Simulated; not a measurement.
# 2H-WSTe monolayer in a perpendicular field, part 2 of 2

Wanted: the out-of-plane response of the 2H-WSTe monolayer. A positive field points along +c.

Plane-wave DFT, PBE-D3(BJ), built-in PAW.

So far. Step 2 (Relaxation): The lattice constant a goes from 3.365 to 3.330 Å.

## (3) Single point, field 0

A sawtooth potential applies the field, turning back in the middle of the vacuum. With the dipole correction the typed value is the field outside the slab. The induced dipole is small, so the SCF threshold is tight.

The cell differs from the one that the last finished run ended in (c 38.414 → 21.406 Å).

input.yaml reads:

```yaml
crystal:
  lattice:
    - [3.3296477501, 0.0, 0.0]
    - [-1.664823875, 2.8835595372, 0.0]
    - [0.0, 0.0, 21.4064314795]
  atoms:
    - { symbol: Te, position: [0.3333333333, 0.6666666667, 0.4204343918] }
    - { symbol: W, position: [0.0, 0.0, 0.5100651203] }
    - { symbol: S, position: [0.3333333333, 0.6666666667, 0.5795656082] }
kpoints:
  mp_grid: { grid: [18, 18, 1] }
  band_path:
    path: [[0, 0, 0], [0.5, 0, 0], [0.33333333, 0.33333333, 0], [0, 0, 0]]
    npoints: 16
hamiltonian:
  xc: pbe
  dispersion: d3bj
scf:
  occupations: { method: fermi_dirac, width: 0.02585 }
  convergence: { dr2_threshold: 1.0e-10 }
efield:
  axis: 3
  dipole_correction: true
  ramp_position: 0.97
  ramp_width: 0.06
  amplitude: 0
output:
  dos: { projected: true, e_range: [-6, 5] }
  write_potential: true
  write_density: true
  volumetric_format: npy
  elf: true
```

Run with:

```sh
$ dft run input.yaml --threads 2 --pin off --max-ram 3072MiB --backend cpu --events-out ev --progress --plain --runs-dir out
```

Numbers of over 12 decimals in the logs are rounded to 6 here.

Log:

```text
[...]
Crystal: 3 atoms, lattice volume = 205.528 Å³
Basis set: ecut = 420 eV, 4055 PW (Γ)
Bands: 22, of which v1, the nominal top of the filled ones, is band 18 counted from 1 (17 counted from 0)
Symmetry: 6 space group operations
[...]
k-points: 37 of 324 (time reversal used)
[...]
SCF iter   1: F=—  HF=-18268.998613 eV  |F-HF|=—  |Δ(HF+E_count)|=         —  Δρ=3.05e-3  dr2=2.03e-2  ethr=1.77e-3  p=-0.070 e·Å  D=-6.20e-2 V/Å  ΔV_dip=1.33 eV  dr2_dipole=9.94e-4  V_vac-E_F(+/−)=5.16/3.83 eV  ⟨swp⟩=10.1  Hψ=5028  notcnv=0
efield: sawtooth ramp at fractional position 0.9700 (set: `efield.ramp_position`, or a place that a band, a saddle search or an elastic batch's reference lends), width 0.0600; the density the first Hamiltonian is built on has a dipole p = -0.070 e·Å; the dipole correction subtracts the counter field D = -6.20e-2 V/Å, which shifts the + side's vacuum level by +1.33 eV against the − side's; the planar-averaged density in the ramp window peaks in size at 2.3e-5 e/Å³
[...]
SCF iter   2: F=—  HF=-18269.018571 eV  |F-HF|=—  |Δ(HF+E_count)|=   2.00e-2  Δρ=2.82e-3  dr2=1.85e-1  ethr=5.64e-5  p=-0.047 e·Å  D=-4.11e-2 V/Å  ΔV_dip=0.88 eV  dr2_dipole=5.16e-2  V_vac-E_F(+/−)=4.90/4.02 eV  ⟨swp⟩=4.1  Hψ=2276  notcnv=0
[...]
SCF iter  11: F=-18269.001816 eV  HF=-18269.001816 eV  |F-HF|=5.46e-11  |Δ(HF+E_count)|=  5.42e-10  Δρ=9.71e-8  dr2=2.50e-11  ethr=1.00e-12  p=-0.076 e·Å  D=-6.69e-2 V/Å  ΔV_dip=1.43 eV  dr2_dipole=1.37e-12  V_vac-E_F(+/−)=5.10/3.66 eV  ⟨swp⟩=4.3  Hψ=2552  notcnv=0
SCF 1 converged in 11 iterations: F = -18269.001816 eV  dr2 = 2.50e-11
[...]
NSCF: frozen V_eff on 49 k-points
efield: sawtooth ramp at fractional position 0.9700 (kept from the solve that this one continues, or follows in the run), width 0.0600; the density the first Hamiltonian is built on has a dipole p = -0.076 e·Å; the dipole correction subtracts the counter field D = -6.69e-2 V/Å, which shifts the + side's vacuum level by +1.43 eV against the − side's; the planar-averaged density in the ramp window peaks in size at 2.3e-6 e/Å³
[...]
SCF converged after 11 iterations
Free energy (F): -18269.001816 eV
[...]
Internal energy: -18269.001816 eV  (E = F + TS)
E sigma→0 (E₀):  -18269.001816 eV
Fermi energy:    0.995014 eV
Dipole field:    D = -0.066917 V/Å  (p = -0.076006 e·Å, saw-weighted, corrected)
Work function:   Φ+ = 5.0953 eV   Φ− = 3.6629 eV
Levels:          The Fermi level and band energies are counted from a zero that moves with the ramp; work functions are not
[...]
--- Band table (eV; the first three rows and the last of 37) ---
  k-point 0: bands = [... 14 lower, -2.4347, -0.5081, -0.5081, 0.3334, 3.0971, 3.0971, 3.9419, 4.1366]
  k-point 1: bands = [... 14 lower, -2.3030, -0.6066, -0.5562, 0.3236, 3.0318, 3.1367, 3.7531, 4.0774]
  k-point 2: bands = [... 14 lower, -2.2542, -0.8726, -0.6675, 0.2534, 2.8831, 3.1818, 3.1842, 3.9835]
  k-point 36: bands = [... 14 lower, -3.3114, -3.1397, -1.8718, 0.0788, 1.7496, 2.7885, 3.7297, 5.0545]
```

Elapsed: 10 s, on 2 threads of Intel Xeon Platinum 8488C (Sapphire Rapids), shared host; peak memory 0.57 GiB.

In the SCF lines HF is the Harris–Foulkes energy and dr2 the Hartree energy of the density residual, in eV; the loop may stop once dr2 is under the threshold and the program's other checks hold. Hψ counts applications of the Hamiltonian.

This step gave:

- gap on the k-mesh: 1.347 eV
- dipole along the normal: -0.07601 e·Å
- gap along the path: 1.324 eV
- smallest direct gap along the path: 1.671 eV
- step between the vacuum levels: 1.432 eV
- ionisation energy, upper face: 5.757 eV
- electron affinity, upper face: 4.433 eV
- ionisation energy, lower face: 4.324 eV
- gap, the smaller of path and mesh: 1.324 eV

Running mean over a fixed 2.5 Å (it still follows the layers) of the planar mean; the ramp of the sawtooth is left out. The electron's electrostatic potential energy less the Fermi level by z:

```csv
z (Å),electron's electrostatic potential energy less the Fermi level (eV)
3.0,3.66
3.5,3.66
4.0,3.66
4.5,3.66
5.0,3.66
5.5,3.64
6.0,3.58
6.5,3.34
7.0,2.36
7.5,0.758
8.0,-0.305
8.5,-2.03
9.0,-3.76
9.5,-6.04
10.0,-8.24
10.5,-9.92
11.0,-10.5
11.5,-10.6
12.0,-8.60
12.5,-4.79
13.0,-1.76
13.5,0.793
14.0,3.22
14.5,4.65
15.0,5.00
15.5,5.08
16.0,5.09
16.5,5.09
17.0,5.10
17.5,5.10
18.0,5.10
```

The density of states has structure finer than the step of the table below, so its rows give means over 0.2 eV, whole bins alone (the curve runs from -6 to 2.66 eV). Peaks (eV: height): -5.86: 10.2, -4.81: 7.54, -4.68: 9.29, -2.86: 7.78, -1.20: 9.50, 1.61: 8.85, 1.83: 9.56.

The density of states by energy, zero at the Fermi level of the run, which the smearing sets inside the gap; means over each step:

```csv
energy (eV),density of states (states/eV a cell)
-5.8,4.38
-5.6,1.36
-5.4,0.939
-5.2,2.31
-5.0,0.819
-4.8,4.39
-4.6,2.23
-4.4,0.793
-4.2,2.94
-4.0,3.68
-3.8,3.21
-3.6,2.30
-3.4,2.68
-3.2,1.74
-3.0,0.597
-2.8,4.62
-2.6,3.87
-2.4,2.05
-2.2,1.28
-2.0,1.63
-1.8,2.52
-1.6,0.978
-1.4,1.28
-1.2,5.02
-1.0,2.41
-0.8,0.759
-0.6,0.179
-0.4,0
-0.2,0
0.0,0
0.2,0
0.4,0
0.6,0.140
0.8,2.74
1.0,3.43
1.2,1.80
1.4,1.05
1.6,4.21
1.8,4.87
2.0,2.44
2.2,2.37
2.4,2.33
```

Projected DOS per atom over height of the atomic layer and energy from the Fermi level. Layers: Te W S from below.

Values in states/eV, 22 rows by 3 columns, each cell a mean:
```
0.31 1.40 0.63
0.37 1.59 0.85
0.62 2.64 0.36
0.35 1.02 0.14
0.69 1.79 0.22
0.01 0.03 0.00
0.00 0.00 0.00
0.00 0.00 0.00
0.01 0.30 0.20
0.71 2.23 0.77
0.29 0.63 0.20
0.54 1.21 0.29
0.63 0.56 0.35
1.91 0.92 1.23
0.51 0.29 0.25
0.53 1.00 0.92
0.60 1.20 1.41
0.66 0.65 1.08
0.94 1.10 1.44
0.38 0.45 0.57
0.48 0.35 0.41
0.82 1.04 1.29
```
Columns: height of the atomic layer (Å) from 9 to 12.4 (not evenly spaced); rows upwards: energy from the Fermi level (eV) from -5.96 to 2.59.

Electronic bands along the path, in eV, zero at the Fermi level of the run, which the smearing sets inside the gap:

```csv
point,band 15,band 16,band 17,band 18,band 19,band 20,band 21,band 22
Γ,-3.43,-1.50,-1.50,-0.66,2.10,2.10,2.95,3.14
halfway,-3.45,-2.65,-1.73,-1.39,0.93,1.77,2.34,3.28
M,-3.85,-2.87,-1.59,-1.31,1.48,1.63,2.59,3.58
halfway,-4.09,-3.32,-2.80,-1.04,1.19,1.96,2.57,3.03
K,-4.31,-4.13,-2.87,-0.92,0.75,1.79,2.73,4.06
halfway,-3.91,-2.60,-2.35,-1.13,0.71,1.59,2.14,3.33
Γ,-3.43,-1.50,-1.50,-0.66,2.10,2.10,2.95,3.14
```

Electrostatic potential energy in the ca plane at fractional y = 0.667, with atoms of Te and S within 0.2 Å of it. With pseudopotentials it is smooth inside the atoms' cores, unlike the true potential.

Ten even steps from '0' (-26 eV) to '9' (6 eV), each cell a mean:
```
99999999999999999887787643578899999999999999
99999999999999999988887632478999999999999999
99999999999999999876677655677889999999999999
99999999999999998633336777764358999999999999
99999999999999998448843788730005899999999999
99999999999999997379982688610002899999999999
99999999999999997369962688710003899999999999
99999999999999998525524777751026999999999999
99999999999999999853357765677678999999999999
```
Columns run along c (16.0 Å, from fractional 0.09 to 0.84 of the cell; values clipped at the 3rd and 97th percentile), rows up along a (3.3 Å). Atoms in or near the plane, at fractional coordinates: Te at (0.42, 0.33), S at (0.58, 0.33).

ELF in the ca plane at fractional y = 0.667, with atoms of Te and S within 0.2 Å of it. It is the smooth field of the valence electrons, not physical close to the nuclei.

Ten even steps from '0' (0.00) to '9' (0.93), each cell a mean:
```
00000000000123444322322332100000000000000000
00000000000012333212321221000000000000000000
00000000012355555422223565431000000000000000
00000000136776545642236888875310000000000000
00000001368874213452257758998520000000000000
00000001478863001442257306999631000000000000
00000001368873002442257527998631000000000000
00000000257875334552247889987410000000000000
00000000024676555532225787753100000000000000
```
Columns run along c (16.0 Å, from fractional 0.17 to 0.92 of the cell), rows up along a (3.3 Å). Atoms in or near the plane, at fractional coordinates: Te at (0.42, 0.33), S at (0.58, 0.33).

Valence density in the ca plane at fractional y = 0.667, with atoms of Te and S within 0.2 Å of it. It is the smooth field of the valence electrons, not physical close to the nuclei.

Values in units of 1e0 e/Å³, 5 rows by 16 columns, each cell a mean:
```
0.0 0.0 0.0 0.0 0.1 0.2 0.3 0.6 0.2 0.1 0.0 0.0 0.0 0.0 0.0 0.0
0.0 0.0 0.0 0.0 0.2 0.5 0.4 0.4 0.4 0.2 0.0 0.0 0.0 0.0 0.0 0.0
0.0 0.0 0.0 0.0 0.7 5.8 0.8 0.3 0.9 0.8 0.1 0.0 0.0 0.0 0.0 0.0
0.0 0.0 0.0 0.0 1.0 9.5 1.1 0.3 0.8 0.8 0.1 0.0 0.0 0.0 0.0 0.0
0.0 0.0 0.0 0.0 0.3 1.2 0.4 0.4 0.6 0.4 0.0 0.0 0.0 0.0 0.0 0.0
```
Columns run along c (16.0 Å, from fractional 0.17 to 0.92 of the cell), rows up along a (3.3 Å). Atoms in or near the plane, at fractional coordinates: Te at (0.42, 0.33), S at (0.58, 0.33).

The gap is 1.32 eV, with the valence edge 5.76 eV and the conduction edge 4.43 eV under the upper vacuum level. Spin-orbit coupling, left out in this run, matters for the bands of elements this heavy.

## (4) Single point, field 0.1 V/Å

input.yaml: that of step 3 with these lines changed.

```diff
@@ -25,5 +25,4 @@
   ramp_width: 0.06
-  amplitude: 0
+  amplitude: 0.1
 output:
-  dos: { projected: true, e_range: [-6, 5] }
   write_potential: true
@@ -31,2 +30 @@
   volumetric_format: npy
-  elf: true
```

Log:

```text
[...]
Crystal: 3 atoms, lattice volume = 205.528 Å³
Basis set: ecut = 420 eV, 4055 PW (Γ)
Bands: 22, of which v1, the nominal top of the filled ones, is band 18 counted from 1 (17 counted from 0)
Symmetry: 6 space group operations
[...]
k-points: 37 of 324 (time reversal used)
[...]
--- Band table (eV; the first three rows and the last of 37) ---
  k-point 0: bands = [... 14 lower, -2.4588, -0.5236, -0.5236, 0.3311, 3.0876, 3.0876, 3.7329, 4.1156]
  k-point 1: bands = [... 14 lower, -2.3235, -0.6228, -0.5718, 0.3209, 3.0230, 3.1273, 3.6717, 3.9363]
  k-point 2: bands = [... 14 lower, -2.2743, -0.8910, -0.6836, 0.2495, 2.8710, 3.1618, 3.1718, 3.9631]
  k-point 36: bands = [... 14 lower, -3.3237, -3.1513, -1.8868, 0.0619, 1.7347, 2.7721, 3.7125, 5.0249]
[key lines of the parts left out:]
SCF converged after 16 iterations
Free energy (F): -18268.995735 eV
Fermi energy:    0.983578 eV
Dipole field:    D = -0.040151 V/Å  (p = -0.045604 e·Å, saw-weighted, corrected)
```

It took 12 s on 2 threads; peak memory 0.57 GiB; 23 s of CPU time.

The dipole is -0.0456 e·Å, 0.0304 e·Å from its value without field, and the gap 1.306 eV.

## (5) Atoms held, field -0.1 V/Å

input.yaml: that of step 4 with these lines changed.

```diff
@@ -25,3 +25,3 @@
   ramp_width: 0.06
-  amplitude: 0.1
+  amplitude: -0.1
 output:
```

Log:

```text
[...]
Crystal: 3 atoms, lattice volume = 205.528 Å³
Basis set: ecut = 420 eV, 4055 PW (Γ)
Bands: 22, of which v1, the nominal top of the filled ones, is band 18 counted from 1 (17 counted from 0)
Symmetry: 6 space group operations
[...]
k-points: 37 of 324 (time reversal used)
[...]
--- Band table (eV; the first three rows and the last of 37) ---
  k-point 0: bands = [... 14 lower, -2.4117, -0.4936, -0.4936, 0.3346, 3.1056, 3.1056, 4.1212, 4.1567]
  k-point 1: bands = [... 14 lower, -2.2834, -0.5914, -0.5415, 0.3252, 3.0393, 3.1452, 3.7966, 4.0975]
  k-point 2: bands = [... 14 lower, -2.2350, -0.8552, -0.6524, 0.2563, 2.8929, 3.1909, 3.2045, 4.0029]
  k-point 36: bands = [... 14 lower, -3.3003, -3.1291, -1.8575, 0.0947, 1.7635, 2.8038, 3.7457, 5.0828]
[key lines of the parts left out:]
SCF converged after 16 iterations
Free energy (F): -18269.010935 eV
Fermi energy:    1.005347 eV
Dipole field:    D = -0.093661 V/Å  (p = -0.106383 e·Å, saw-weighted, corrected)
```

It took 12 s on 2 threads; peak memory 0.57 GiB.

The dipole is -0.106 e·Å, -0.0304 e·Å from its value without field, and the gap 1.341 eV.

## (6) Response, atoms held

This step: plane-wave DFT, PBE-D3(BJ), built-in PAW; response to a field along the normal, atoms held.

The dipoles give the slope, and the difference of two potentials shows where the field is screened.

Numbers from this step:

- equivalent conductor thickness p/(ε₀AE): 5.727 Å
- distance between the outer atoms: 3.406 Å

The dipole of the cell by applied field:

```csv
applied field (V/Å),dipole of the cell (e·Å)
-0.1000,-0.106
0.0000,-0.0760
0.1000,-0.0456
```

Local field over the applied field, running mean. From the potentials at -0.1 and 0.1 V/Å; running mean over 2.5 Å. The local field over applied field by z:

```csv
z (Å),local field over applied field
4.01,0.999
4.31,0.998
4.76,0.995
5.05,0.990
5.50,0.975
5.80,0.956
6.24,0.902
6.54,0.842
6.84,0.760
7.28,0.613
7.58,0.510
8.03,0.354
8.32,0.257
8.77,0.134
9.07,0.0814
9.37,0.0545
9.81,0.0406
10.11,0.0358
10.55,0.0339
10.85,0.0380
11.30,0.0557
11.60,0.0709
12.04,0.112
12.34,0.166
12.64,0.244
13.08,0.388
13.38,0.493
13.82,0.647
14.12,0.744
14.57,0.865
14.87,0.919
15.16,0.954
15.61,0.981
15.91,0.990
16.35,0.996
16.65,0.998
17.10,0.999
17.39,1.000
```

Electrons, planar mean, per unit field. Table of induced electron density by z:

```csv
z (Å),induced electron density (e/Å³ per V/Å)
4.5,1.4e-5
5.0,4.1e-5
5.5,1.2e-4
6.0,3.2e-4
6.5,8.1e-4
7.0,0.00184
7.5,0.00325
8.0,0.00297
8.5,7.6e-4
9.0,6.8e-4
9.5,4.3e-4
10.0,-6.7e-4
10.5,-4.2e-4
11.0,4.9e-4
11.5,2.0e-4
12.0,-6.8e-4
12.5,-8.5e-4
13.0,-0.00262
13.5,-0.00343
14.0,-0.00194
14.5,-8.1e-4
15.0,-3.0e-4
15.5,-1.1e-4
16.0,-3.7e-5
16.5,-1.2e-5
17.0,-4.1e-6
```

The smaller of the gaps on the path and on the k-mesh, counted as 0 under 0.03 eV. Table of gap by applied field:

```csv
applied field (V/Å),gap (eV)
-0.1000,1.34
0.0000,1.32
0.1000,1.31
```

By hand: between -0.1 and 0.1 V/Å the dipole changes by 0.06078 e·Å, a slope of 0.3039 e·Å²/V. A perfect conductor of thickness t has p = ε₀AEt, so t = 180.95 × 0.3039 / 9.601 = 5.73 Å (e/ε₀ = 180.95 V·Å, A in Å²).

The induced dipole is that of a conductor 5.73 Å thick.

## (7) Results

```yaml
gap_without_field: 1.32 eV
ionisation_energy_upper_face: 5.76 eV
electron_affinity_upper_face: 4.43 eV
step_between_the_vacuum_levels: 1.43 eV
equivalent_conductor_thickness_atoms_held: 5.73 Å
```

**Reading.** The induced dipole equals that of a perfect conductor 5.73 Å thick, while the outer atoms lie 3.41 Å apart; an out-of-plane ε follows only once a thickness t is chosen, by 1 − 1/ε = 5.73 Å / t. The two faces differ: the vacuum level above lies 1.43 eV higher than the one below. The gap goes from 1.32 eV to 1.34 eV at -0.1 V/Å. Semilocal functionals give gaps that are too small, and excitons are not included. Spin-orbit coupling is left out, which matters for the bands of elements this heavy.

[Logs are printed without paths, hosts, clocks, repeated set-up lines and the standing remarks that a program may print on its own settings, such as how far it seeks lower states.]

[Hosts, paths, dates, database ids (printed as entryN), source tags and the programs' standing remarks are cut or masked in the printed files.]

[Maps of the electrostatic potential energy from the program leave out the sawtooth potential of an applied field or a dipole correction, so their vacuum need not be flat; planar profiles and work functions include it.]

[The density of states shown here was stored with 400 of the rows of the run's finer table, so its peaks can read low, often by over a quarter, or be missed, and its means over a window can be off by a tenth or more.]
